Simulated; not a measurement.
## Random fluorite-type alloy of CaF2 and CdF2 (96 atoms): a reference run and its variants

The cell holds 96 atoms: 24 Ca, 64 F and 8 Cd. Cell: a = 10.889 Å, b = 10.889 Å, c = 10.889 Å, α = 90.0°, β = 90.0°, γ = 90.0°. It derives from CaF2 (fluorite-type) and CdF2, repeated 2×2×2. Fluorite-type CaF2, 2 x 2 x 2 conventional cells, 8 of 32 Ca sites given to Cd at random (x = 0.250), lattice by Vegard's rule (a = 5.445 Å); every coordinate displaced by a Gaussian of 0.09 Å.

Geometry: as in the input.

Reference run: Kohn-Sham DFT, PBE, PAW (set soft_2), plane waves, cutoff 420 eV, Γ point, fixed occupations.

| Property | Result |
| --- | --- |
| r.m.s. force component | 0.7893 eV/Å |
| pressure | 5.697 GPa |
| gap (highest filled to lowest empty level) | 4.24 eV |
| SCF cycles | 8 |
| time | 36 s on 4 threads of Arm Neoverse V1, shared host |

Variants, in no order:
A. cutoff 600 eV
B. functional revPBE
C. k-mesh 2×2×2

**Question.** Rank the variants by how far their forces lie from the reference's, least first.

A, C, B.

```csv
variant,"Δ force, r.m.s. (meV/Å)",share of r.m.s. force (%)
A. cutoff 600 eV,0.449,0.0569
C. k-mesh 2×2×2,1.73,0.219
B. functional revPBE,20.1,2.54
```

[Logs are printed without paths, hosts, clocks, repeated set-up lines and the standing remarks that a program may print on its own settings, such as how far it seeks lower states.]

[Hosts, paths, dates, database ids (printed as entryN), source tags and the programs' standing remarks are cut or masked in the printed files.]
